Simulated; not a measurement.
Related calculations, starting from AsP (buckled honeycomb monolayer).

The cell holds 2 atoms: 1 P and 1 As. Its edges and angles: a = 3.401 Å, b = 3.401 Å, c = 25.800 Å, α = 90.0°, β = 90.0°, γ = 120.0°. Vacuum lies along c.

```
P As
1.0
     3.40120    0.00000    0.00000
    -1.70060    2.94552    0.00000
     0.00000    0.00000   25.80000
P As
1 1
Direct
  0.33333 0.66667 0.47442
  0.66667 0.33333 0.52558
```

The structure was relaxed with PBEsol. The runs that relaxed it are not among those shown.

G0W0 on PBEsol, 6×6×1 mesh, PAW set soft_1 files, bands and screening cutoff raised together. Program: an electronic-structure code.

```tsv
run	1000 / bands	G0W0 gap (eV)
930 bands, 135 eV	1.075	2.775
242 bands, 54 eV	4.132	2.560
92 bands, 27 eV	10.87	2.419
```

Fit the values against 1000 / bands by a straight line and predict the withheld run, 511 bands, 90 eV (1000 / bands = 1.957). How good is the prediction?

Least squares: the means are x = 5.359 and y = 2.585 eV; Σ(x − x̄)(y − ȳ) = -1.698 and Σ(x − x̄)² = 50.22, so the slope is -0.03381.

G0W0: 2.766 −0.0338 x eV, with an r.m.s. residual of 0.048 eV. It predicts 2.700 eV; the run gave 2.714 eV, a miss of +0.014 eV, 4 % of the range of the series. The miss is well under the scatter of the fit, which is partly luck.

With all rows in place the slope between neighbours lies between -0.07094 and -0.02087, so the series is no line and its intercept is not to be trusted; the two rows nearest to it give 2.850 eV.

Limits: not at the basis limit; coarse mesh for a sheet; no spin-orbit coupling.

Measured cost of this study's runs, whether or not they are used above (G0W0, PBEsol, AsP, 2 atoms, k-mesh 6×6×1, cutoff 420 eV, contour deformation), all on 4 threads of Arm Neoverse V1, shared host:

| empty bands | screening cutoff | wall time |
| --- | --- | --- |
| 501 | 90 eV | 3.4 min |
| 232 | 54 eV | 46 s |
| 82 | 27 eV | 12 s |
| 920 | 135 eV | 15 min |

[Paths, hosts, dates, memory and timing lines, banners, echoed tables and standing remarks are left out of the program output.]

[Logs are printed without paths, hosts, clocks, repeated set-up lines and the standing remarks that a program may print on its own settings, such as how far it seeks lower states.]

[Runs of the session that timed out or met a known fault of the program may be left out.]

[Cells called generated may have been cut or substituted from an entry of the Crystallography Open Database or the Materials Project.]

[Hosts, paths, dates, database ids (printed as entryN), source tags and the programs' standing remarks are cut or masked in the printed files.]
